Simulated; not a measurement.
**4-layer Ga2S2 (AB) in a perpendicular field**

What dipole does a perpendicular field induce in the 4-layer Ga2S2 (AB), and does the gap follow? A positive field points along +c.

Program: an electronic-structure code. Level of theory: plane-wave DFT, PBEsol-D3(BJ), built-in PAW. Results are calculated unless marked as measured.

## 1. The structure

The cell holds 16 atoms: 8 S and 8 Ga. Its edges and angles: a = 3.588 Å, b = 3.588 Å, c = 44.755 Å, α = 90.0°, β = 90.0°, γ = 120.0°. Regions: layer 1: Ga2S2, 4 atoms (2 S and 2 Ga); layer 2: Ga2S2, 4 atoms (2 S and 2 Ga); layer 3: Ga2S2, 4 atoms (2 S and 2 Ga); layer 4: Ga2S2, 4 atoms (2 S and 2 Ga). Vacuum lies along c.

## 2. Relaxing the slab

The starting cell is a guess, so the in-plane lattice and the atoms are relaxed first, with the slab cut off from its images along the normal. The program lengthens the vector along the normal by itself, so c and the volume that it reports differ from the typed ones.

input.yaml

```yaml
crystal:
  lattice:
    - [3.588, 0.0, 0.0]
    - [-1.794, 3.1072991488, 0.0]
    - [0.0, 0.0, 44.7550064415]
  atoms:
    - { symbol: S, position: [0.3333333333, 0.6666666667, 0.2010948208] }
    - { symbol: Ga, position: [0.0, 0.0, 0.2234247428] }
    - { symbol: Ga, position: [0.0, 0.0, 0.2779437831] }
    - { symbol: S, position: [0.3333333333, 0.6666666667, 0.3002737052] }
    - { symbol: S, position: [0.6666666667, 0.3333333333, 0.3673053121] }
    - { symbol: Ga, position: [0.3333333333, 0.6666666667, 0.3896352342] }
    - { symbol: Ga, position: [0.3333333333, 0.6666666667, 0.4441542745] }
    - { symbol: S, position: [0.6666666667, 0.3333333333, 0.4664841965] }
    - { symbol: S, position: [0.3333333333, 0.6666666667, 0.5335158035] }
    - { symbol: Ga, position: [0.0, 0.0, 0.5558457255] }
    - { symbol: Ga, position: [0.0, 0.0, 0.6103647658] }
    - { symbol: S, position: [0.3333333333, 0.6666666667, 0.6326946879] }
    - { symbol: S, position: [0.6666666667, 0.3333333333, 0.6997262948] }
    - { symbol: Ga, position: [0.3333333333, 0.6666666667, 0.7220562169] }
    - { symbol: Ga, position: [0.3333333333, 0.6666666667, 0.7765752572] }
    - { symbol: S, position: [0.6666666667, 0.3333333333, 0.7989051792] }
  periodic: [true, true, false]
kpoints:
  mp_grid: { grid: [12, 12, 1] }
hamiltonian:
  xc: pbesol
  dispersion: d3bj
scf:
  occupations: { method: fermi_dirac, width: 0.05 }
  convergence: { dr2_threshold: 1.0e-09 }
relax:
  f_tol: 0.004
  max_steps: 90
  cell: {}
output:
  write_potential: true
  write_density: true
  volumetric_format: npy
```

On the command line:

```bash
$ dft run input.yaml --threads 8 --pin off --max-ram 12288MiB --backend cpu --events-out ev --progress --plain --runs-dir out
```

Numbers of over 12 decimals in the logs are rounded to 6 here.

The log of the run:

```text
Warning: crystal.periodic: the lattice vector that does not repeat stood 0.000° off the slab's normal, 44.755 Å along it as the deck builds it. The run solves the slab on a vector along the normal, 77.310 Å long, with every atom where it was (on the deck's vector they left 18.00 Å outside them, and the widest stretch free of ions among them is 3.00 Å). A fractional position that the run reports is one of the run's ce [...]
Warning: relax.cell: scf.convergence.dr2_threshold = 1e-9 eV is looser than the 1.18436884932e-10 eV advised for a relaxation that steers and ends on the stress (1e-10 eV for each atom of the cell: 16, times the square of relax.cell.stress_2d_tol = 0.05 N/m over 36.8 Å (the atoms' height at the walk's start and 5 Å past either face), 1.360e-2 GPa, over a crystal's default 0.05). What an SCF threshold leaves in a stress goes as its square root, and in the free energy as the threshold itself, and one threshold admits the most on a small cell: [figures from the program's tests cut] Set scf.convergence.dr2_threshold to 1.18436884932e-10 eV or tighter. [rest of the remark cut]
crystal.periodic: the lattice vector that does not repeat stood 0.000° off the slab's normal, 44.755 Å along it as the deck builds it. The run solves the slab on a vector along the normal, 77.310 Å long, with every atom where it was (on the deck's vector they left 18.00 Å outside them, and the widest stretch free of ions among them is 3.00 Å). A fractional position that the run reports is one of the run's cell, which [...]
Engine: dft, aarch64-unknown-linux-gnu
Pseudopotentials: kind: paw
Pseudopotential: S, paw, valence charge 6, recommended cutoff 420 eV (normal), S.paw
Pseudopotential: Ga, paw, valence charge 13, recommended cutoff 420 eV (normal), Ga.paw
Functional definition: PBEsol
  exchange = pbesol_x
  correlation = pbesol_c
Crystal: 16 atoms, lattice volume = 861.929 Å³
Basis set: ecut = 420 eV, 16537 PW (Γ), exchange–correlation on 48×48×1080 points (8 copies of the dense FFT grid, shifted against one another)
Bands: 92, of which v1, the nominal top of the filled ones, is band 76 counted from 1 (75 counted from 0)
Symmetry: 6 space group operations
Space group: P3m1 (ITA 156), of the structure as read, at distance tolerance 9.5e-5 Å
k-points: 19 of 144 (time reversal used)
Non-local potential: S, projectors of the file, l = 0: 2, l = 1: 2, l = 2: 2
Non-local potential: Ga, projectors of the file, l = 0: 2, l = 1: 2, l = 2: 3, l = 3: 1
PAW form: soft (Blöchl's): semilocal exchange-correlation on the pseudo side does not see the compensation charge
PAW frozen core: S, regenerated for the run's functional, and the local potential with it (the file was generated under x = pbe(κ = 0.804, μ = 0.219515), c = pbe(β = 0.066725))
PAW frozen core: Ga, regenerated for the run's functional, and the local potential with it (the file was generated under x = pbe(κ = 0.804, μ = 0.219515), c = pbe(β = 0.066725))
PAW one-centre angular grid: S, 110 points (default); XC on 64 Gauss nodes
PAW one-centre angular grid: Ga, 590 points (default); XC on 64 Gauss nodes
Initial density: superposition of atomic densities (neutral atoms: chi_scale 0, normalization atom), corrected by the library's trained network
Initial wavefunctions: pseudopotential atomic-orbital guess
Functional: x = pbesol(κ = 0.804, μ = 0.123457), c = pbesol(β = 0.046)
SCF iter   1: F=—  HF=-37038.783004 eV  |F-HF|=—  |Δ(HF+E_count)|=         —  Δρ=3.51e-3  dr2=2.21e-1  ethr=1.77e-3  ⟨swp⟩=10.4  Hψ=9630  notcnv=0  defer=18
preconditioner: auto → Resta (q_TF=auto, 2.043 Å⁻¹)  ε∞=2.2  [insulator: Δε(μ)=1.335 eV  Ē_g=14.244 eV  σ=0.050 eV  W_gap=1.00  n_scr=92 (ndim 8)  ℏωp=15.6 eV  f_vac=0.611  D(μ)=0.00/eV (n_scr^D=0)  ε∞_Penn≈2.2  vacuum switching on, ρ_ref=1.5e-2 e/Å³]
SCF iter   2: F=—  HF=-37038.734754 eV  |F-HF|=—  |Δ(HF+E_count)|=   4.82e-2  Δρ=9.72e-4  dr2=2.26e-2  ethr=1.45e-4  ⟨swp⟩=3.5  Hψ=3739  notcnv=0  defer=151
SCF iter   3: F=—  HF=-37038.732426 eV  |F-HF|=—  |Δ(HF+E_count)|=   2.33e-3  Δρ=5.33e-4  dr2=4.69e-3  ethr=1.48e-5  ⟨swp⟩=3.2  Hψ=3537  notcnv=0  defer=151
SCF iter   4: F=—  HF=-37038.732820 eV  |F-HF|=—  |Δ(HF+E_count)|=   3.94e-4  Δρ=3.13e-4  dr2=3.00e-3  ethr=3.08e-6  ⟨swp⟩=2.9  Hψ=2967  notcnv=0  defer=151
SCF iter   5: F=—  HF=-37038.732662 eV  |F-HF|=—  |Δ(HF+E_count)|=   1.58e-4  Δρ=1.16e-4  dr2=1.10e-4  ethr=1.97e-6  ⟨swp⟩=2.2  Hψ=1934  notcnv=0  defer=151
SCF iter   6: F=—  HF=-37038.732708 eV  |F-HF|=—  |Δ(HF+E_count)|=   4.61e-5  Δρ=4.46e-5  dr2=1.96e-5  ethr=7.24e-8  ⟨swp⟩=3.4  Hψ=3998  notcnv=0  defer=151
SCF iter   7: F=—  HF=-37038.732822 eV  |F-HF|=—  |Δ(HF+E_count)|=   1.14e-4  Δρ=1.67e-5  dr2=1.30e-5  ethr=1.29e-8  ⟨swp⟩=3.0  Hψ=3175  notcnv=0  defer=151
SCF iter   8: F=—  HF=-37038.733015 eV  |F-HF|=—  |Δ(HF+E_count)|=   1.94e-4  Δρ=7.25e-6  dr2=9.96e-7  ethr=8.55e-9  ⟨swp⟩=2.4  Hψ=2229  notcnv=0  defer=151
SCF iter   9: F=—  HF=-37038.733016 eV  |F-HF|=—  |Δ(HF+E_count)|=   4.44e-7  Δρ=3.02e-6  dr2=8.58e-8  ethr=6.55e-10  ⟨swp⟩=2.9  Hψ=3045  notcnv=0  defer=151
SCF iter  10: F=—  HF=-37038.733016 eV  |F-HF|=—  |Δ(HF+E_count)|=   1.63e-7  Δρ=1.73e-6  dr2=2.59e-7  ethr=5.65e-11  ⟨swp⟩=3.0  Hψ=3552  notcnv=0  defer=151
SCF iter  11: F=—  HF=-37038.733016 eV  |F-HF|=—  |Δ(HF+E_count)|=   2.47e-8  Δρ=3.94e-7  dr2=1.63e-9  ethr=5.65e-11  ⟨swp⟩=2.5  Hψ=2385  notcnv=0  defer=151
SCF iter  12: F=-37038.733016 eV  HF=-37038.733016 eV  |F-HF|=3.38e-9  |Δ(HF+E_count)|=   1.65e-9  Δρ=1.65e-7  dr2=4.17e-10  ethr=1.00e-12  ⟨swp⟩=10.7  Hψ=14078  notcnv=0
SCF 1 converged in 12 iterations: F = -37038.733016 eV  dr2 = 4.17e-10
  greatest PAW one-centre occupation: 0.994 electrons in one spin orbital (limit 2), on the Ga atom at site 14 (counted from 0), in its partial waves of l = 2
relax step   1: F+E_penalty+E_count = -37038.73301587 eV  Δ(F+E_penalty+E_count) = +0.000e0 eV  max|allowed force component| = 6.924e-1 eV/Å  Δτ_max = 0.0000 Å  P = +0.208 N/m  Ω = 861.929 Å³  fix = [c, alpha, beta]  reactions: c +0.000 N/m  (12 SCF iters, accepted)
Crystal: 16 atoms, lattice volume = 828.496 Å³
Basis set: ecut = 420 eV, 16093 PW (Γ), exchange–correlation on 48×48×1080 points (8 copies of the dense FFT grid, shifted against one another)
Initial density: handed on by an earlier stage of this run
Initial wavefunctions: those handed on with the density
iter 1 solved again at ethr=1.33e-4 eV; its pass at ethr=3.10e-3 eV (dr2=2.02e-1 eV) is discarded
[...]
relax step   5: F+E_penalty+E_count = -37038.96179281 eV  Δ(F+E_penalty+E_count) = -5.120e-4 eV  max|allowed force component| = 4.835e-3 eV/Å  Δτ_max = 0.0166 Å  P = +0.107 N/m  Ω = 837.365 Å³  energy of the carried Pulay correction = +1.776e-3 eV  fix = [c, alpha, beta]  reactions: c +0.000 N/m  (11 SCF iters, accepted)
[...]
relax step   6: F+E_penalty+E_count = -37038.96183027 eV  Δ(F+E_penalty+E_count) = -3.745e-5 eV  max|allowed force component| = 9.478e-4 eV/Å  Δτ_max = 0.0052 Å  P = -0.007 N/m  Ω = 837.605 Å³  energy of the carried Pulay correction = +1.758e-3 eV  fix = [c, alpha, beta]  reactions: c -0.000 N/m  (8 SCF iters, accepted)
[...]
relax step   7: F+E_penalty+E_count = -37038.96184418 eV  Δ(F+E_penalty+E_count) = -1.391e-5 eV  max|allowed force component| = 1.132e-3 eV/Å  Δτ_max = 0.0057 Å  P = -0.028 N/m  Ω = 837.639 Å³  energy of the carried Pulay correction = +1.756e-3 eV  fix = [c, alpha, beta]  reactions: c -0.000 N/m  (8 SCF iters, accepted)
Initial wavefunctions: pseudopotential atomic-orbital guess (no wavefunctions were taken with the density)
iter 1 solved again at ethr=8.03e-8 eV; its pass at ethr=3.10e-3 eV (dr2=1.22e-4 eV) is discarded
SCF iter   1: F=—  HF=-37038.959990 eV  |F-HF|=—  |Δ(HF+E_count)|=         —  Δρ=1.82e-5  dr2=8.51e-7  ethr=8.03e-8  ⟨swp⟩=6.2  Hψ=18493  notcnv=0
SCF iter   2: F=—  HF=-37038.960184 eV  |F-HF|=—  |Δ(HF+E_count)|=   1.94e-4  Δρ=1.57e-5  dr2=8.58e-7  ethr=5.60e-10  ⟨swp⟩=3.2  Hψ=4541  notcnv=0
SCF iter   3: F=—  HF=-37038.960184 eV  |F-HF|=—  |Δ(HF+E_count)|=   1.41e-7  Δρ=2.31e-6  dr2=3.02e-8  ethr=5.60e-10  ⟨swp⟩=2.1  Hψ=3003  notcnv=0
SCF iter   4: F=—  HF=-37038.960184 eV  |F-HF|=—  |Δ(HF+E_count)|=   7.92e-8  Δρ=6.45e-7  dr2=1.32e-8  ethr=1.99e-11  ⟨swp⟩=3.0  Hψ=4421  notcnv=0
SCF iter   5: F=—  HF=-37038.960184 eV  |F-HF|=—  |Δ(HF+E_count)|=  2.40e-10  Δρ=3.04e-7  dr2=1.06e-9  ethr=8.69e-12  ⟨swp⟩=2.1  Hψ=2389  notcnv=0
SCF iter   6: F=-37038.960184 eV  HF=-37038.960184 eV  |F-HF|=4.22e-9  |Δ(HF+E_count)|=   1.33e-9  Δρ=1.55e-7  dr2=7.48e-10  ethr=1.00e-12  ⟨swp⟩=13.7  Hψ=13744  notcnv=0
SCF 8 converged in 6 iterations: F = -37038.960184 eV  dr2 = 7.48e-10
relax step   8: F+E_penalty+E_count = -37038.96018404 eV  Δ(F+E_penalty+E_count) = +1.660e-3 eV  max|allowed force component| = 1.062e-3 eV/Å  Δτ_max = 0.0000 Å  P = -0.033 N/m  Ω = 837.639 Å³  fix = [c, alpha, beta]  reactions: c -0.000 N/m  stress off target by 3.32e-2 N/m on what of the cell is left free  SCF on the basis re-selected at this cell (its energy is not comparable with the rows above)  (6 SCF iters)
basis re-selected at this cell: Δ(F+E_penalty+E_count) = +1.660e-3 eV, ΔP = -0.005 N/m vs the last step (what re-selecting the basis moved, of the pressure what is left beyond the Pulay correction that the steps carried, after the strain that the cell walked since its last selection, with what the two solves' SCF thresholds leave and, on support functions, any second-order correction that the steps lacked; it is no m [...]
WARN: The output density's exchange-correlation potential varies sharply where the density is thin. Do not read a vacuum level from v_tot or v_xc, or from such a field of the output density. On a cell that repeats whose density bears no net charge and no dipole along the vacuum's axis use v_es (v_loc + v_h of the components); under efield.dipole_correction with no amplitude use v_es + v_field, which holds any externa [...]
SCF converged after 6 iterations
Free energy (F): -37038.960184 eV
Harris-Foulkes:  -37038.960184 eV  (|F-HF|=4.22e-9)
Internal energy: -37038.960184 eV  (E = F + TS)
E sigma→0 (E₀):  -37038.960184 eV
Entropy (-TS):   -0.000000 eV (-0.000 meV/atom)
Fermi energy:    -4.808874 eV
--- Per-component energies (eV) ---
  E_band       = -2446.005915
  E_kinetic    = 1782.555762
  E_local      = -1847733.662967  (includes V_loc(G=0)·N_el)
  E_nonlocal   = 3640.445298
  E_hartree    = 922180.863232
  E_xc         = -1317.901231
  E_vxc        = -1164.779895  (∫ρ·V_xc dr)
  E_paw        = -20271.003874  (= ΣΔE_a)
  E_vpaw       = -3332.270889  (= ΣTr[D̂ρ^β])
  E_aug_tail   = -0.000929  (compensation charges beyond the density's cutoff)
  E_ewald      = 904676.122075
  E_disp       = -3.776966  (pairwise vdW)
  E_core_change = 7.399417  (= ΣΔE_core)
  E_smearing   = -0.000000  (= −TS)
  E_closure    = 0.000000  (closes the sum)
  Σ components = -37038.960184   (vs F -37038.960184, Δ=0.00e0)
--- Forces (eV/Å), atoms counted from 1 ---
  atom   1  S      0.00000000     0.00000000     0.00003448
  atom   2  Ga     0.00000000    -0.00000000    -0.00092780
  atom   3  Ga    -0.00000000    -0.00000000     0.00010373
  atom   4  S      0.00000000     0.00000000     0.00025143
  atom   5  S      0.00000000     0.00000000    -0.00070351
  atom   6  Ga     0.00000000    -0.00000000    -0.00083611
  atom   7  Ga     0.00000000    -0.00000000     0.00106165
  atom   8  S      0.00000000     0.00000000     0.00076991
  atom   9  S      0.00000000     0.00000000    -0.00097097
  atom  10  Ga     0.00000000    -0.00000000    -0.00090986
  atom  11  Ga     0.00000000    -0.00000000     0.00073398
  atom  12  S      0.00000000     0.00000000     0.00084974
  atom  13  S      0.00000000     0.00000000    -0.00014427
  atom  14  Ga     0.00000000    -0.00000000    -0.00017415
  atom  15  Ga    -0.00000000    -0.00000000     0.00089881
  atom  16  S      0.00000000     0.00000000    -0.00004405
  max |Σ_I F_I| component: 6.98e-6 eV/Å
--- 2D stress c σ (N/m, compression-positive) ---
       -0.033208      -0.000000       0.000000
       -0.000000      -0.033208      -0.000000
        0.000000      -0.000000      -0.000000
  P = ½ c Tr σ = -0.0332 N/m
--- Band table (eV; the first three rows and the last of 19) ---
  k-point 0: bands = [... 72 lower, -6.8874, -6.5745, -6.0426, -5.5737, -3.6362, -3.4215, -3.1642, -2.9912, ... 12 higher]
  k-point 1: bands = [... 72 lower, -6.7680, -6.4210, -5.9733, -5.5894, -3.1771, -3.0247, -2.8250, -2.6754, ... 12 higher]
  k-point 2: bands = [... 72 lower, -6.6476, -6.3472, -6.0022, -5.7459, -2.5877, -2.5569, -2.5003, -2.4144, ... 12 higher]
  k-point 18: bands = [... 72 lower, -7.7088, -7.6845, -7.5777, -7.4286, -3.8063, -3.7230, -3.6573, -3.6193, ... 12 higher]
  the weakly bound empty levels are not read free of the cell's end (no_gap_told)
--- Relaxed structure (7 steps of the walk, 7 accepted, 1 SCFs on fresh bases) ---
  F+E_penalty+E_count = -37038.96018404 eV   max|allowed force component| = 1.062e-3 eV/Å   (the final SCF, on the basis selected at the relaxed cell)
  cell:  # Å, volume = 837.6392 Å³
    - [3.537083, 0.0, 0]
    - [-1.768542, 3.063204, 0]
    - [0, 0, 77.310013]
  atoms:
    - { symbol: S, position: [0.333333, 0.666667, 0.114492] }
    - { symbol: Ga, position: [1.850371707762447e-17, 4.62592926916378e-17, 0.128667] }
    - { symbol: Ga, position: [1.8503717077624474e-17, 4.62592926916378e-17, 0.159986] }
    - { symbol: S, position: [0.333333, 0.666667, 0.174088] }
    - { symbol: S, position: [0.666667, 0.333333, 0.211361] }
    - { symbol: Ga, position: [0.333333, 0.666667, 0.225462] }
    - { symbol: Ga, position: [0.333333, 0.666667, 0.256745] }
    - { symbol: S, position: [0.666667, 0.333333, 0.270846] }
    - { symbol: S, position: [0.333333, 0.666667, 0.308066] }
    - { symbol: Ga, position: [1.8503717077624474e-17, 4.6259292691637804e-17, 0.322159] }
    - { symbol: Ga, position: [1.850371707762448e-17, 4.6259292691637816e-17, 0.353446] }
    - { symbol: S, position: [0.333333, 0.666667, 0.367539] }
    - { symbol: S, position: [0.666667, 0.333333, 0.404807] }
    - { symbol: Ga, position: [0.333333, 0.666667, 0.418917] }
    - { symbol: Ga, position: [0.333333, 0.666667, 0.450235] }
    - { symbol: S, position: [0.666667, 0.333333, 0.464409] }
```

Elapsed: 3.6 min, on 8 threads of Arm Neoverse V2, shared host; peak memory 3.4 GiB.

Relaxation path:

| step | energy less that of the first step (eV) | largest force component (eV/Å) | volume (Å³) |
| --- | --- | --- | --- |
| 1 | 0.0000 | 0.6924 | 861.93 |
| 2 | -0.1920 | 0.2103 | 828.50 |
| 3 | -0.2110 | 0.1055 | 837.41 |
| 4 | -0.2283 | 0.0110 | 837.64 |
| 5 | -0.2288 | 0.0048 | 837.36 |
| 6 | -0.2288 | 0.0009 | 837.61 |
| 7 | -0.2288 | 0.0011 | 837.64 |
| 8* | -0.2272 | 0.0011 | 837.64 |

Relaxation steps marked * repeat the geometry before them on a plane-wave basis chosen anew for their cell, so energy and pressure can jump there.

Forces are held to the 6 operations that the run works with; a distortion that breaks them can't arise in this run.

| cell as run | before | after | change |
| --- | --- | --- | --- |
| a (Å) | 3.588 | 3.537 | -1.4 % |
| b (Å) | 3.588 | 3.537 | -1.4 % |

The atoms that moved most (Å, along periodic axes as changes of fractional coordinates times the final cell, across vacuum about the mean position):

| atom | dx | dy | dz | length |
| --- | --- | --- | --- | --- |
| S1 | 0.000 | 0.000 | -0.149 | 0.149 |
| S16 | 0.000 | 0.000 | 0.148 | 0.148 |
| S5 | 0.000 | 0.000 | -0.098 | 0.098 |
| S12 | 0.000 | 0.000 | 0.098 | 0.098 |
| Ga3 | 0.000 | 0.000 | -0.071 | 0.071 |
| Ga14 | 0.000 | 0.000 | 0.071 | 0.071 |
| S8 | 0.000 | 0.000 | 0.062 | 0.062 |
| S9 | 0.000 | 0.000 | -0.061 | 0.061 |

The lattice constant a goes from 3.588 to 3.537 Å.

(Continued in part 2 of 4.)

[Logs are printed without paths, hosts, clocks, repeated set-up lines and the standing remarks that a program may print on its own settings, such as how far it seeks lower states.]

[Hosts, paths, dates, database ids (printed as entryN), source tags and the programs' standing remarks are cut or masked in the printed files.]

[Maps of the electrostatic potential energy from the program leave out the sawtooth potential of an applied field or a dipole correction, so their vacuum need not be flat; planar profiles and work functions include it.]
